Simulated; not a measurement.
Entries from a set of simulations; values are calculated unless marked as measured.

## The stack of 1T-ZrS2 under 1T-CoBrI, shifted by two thirds of the diagonal between two gates

The cell holds 6 atoms: 2 S, 1 Zr, 1 I, 1 Co and 1 Br. Its edges and angles: a = 3.664 Å, b = 3.664 Å, c = 48.383 Å, α = 90.0°, β = 90.0°, γ = 120.0°. Regions: layer 1: 1T-ZrS2, 3 atoms (2 S and 1 Zr); layer 2: 1T-CoBrI, 3 atoms (1 I, 1 Co and 1 Br). Vacuum lies along c.

```
method                                   : plane-wave DFT, PBE-D3(BJ), built-in PAW (and 1 further level or step)
program                                  : unnamed code
settings of one run                      : cutoff 420 eV, 24×24×1 k-mesh, smearing width 0.02585 eV, collinear spin, 2 layers, stack of 1T-ZrS2 under 1T-CoBrI, shifted by two thirds of the diagonal, gates two, opposite, displacement field 0, PAW set soft 2, distance from the layer to a gate 6 Å, starting moments 0 0.01 -0 -0.01 0.9 0.03 μB
cost                                     : 9 runs, 31 min in all on 4 threads of Arm Neoverse V1, shared host (the runs of this entry)
notes                                    : The run is spin-polarised, with a total moment of 1.00 μB a cell (absolute 1.10). The program’s warnings: xc potential rough in thin density. Spin-orbit coupling is left out, which matters for the bands of elements this heavy.
gap with uncharged gates                 : none
electrostatic distance between the gates : 10.2 Å
geometric distance between the gates     : 21.4 Å
gap at 3.62 V/nm                         : none
```

The stack has no gap, with or without a field of 3.6 V/nm. The layers screen the field: the voltage is that of a vacuum gap 11.2 Å narrower than the real distance.

[Logs are printed without paths, hosts, clocks, repeated set-up lines and the standing remarks that a program may print on its own settings, such as how far it seeks lower states.]

[Hosts, paths, dates, database ids (printed as entryN), source tags and the programs' standing remarks are cut or masked in the printed files.]

[Maps of the electrostatic potential energy from the program leave out the sawtooth potential of an applied field or a dipole correction, so their vacuum need not be flat; planar profiles and work functions include it.]
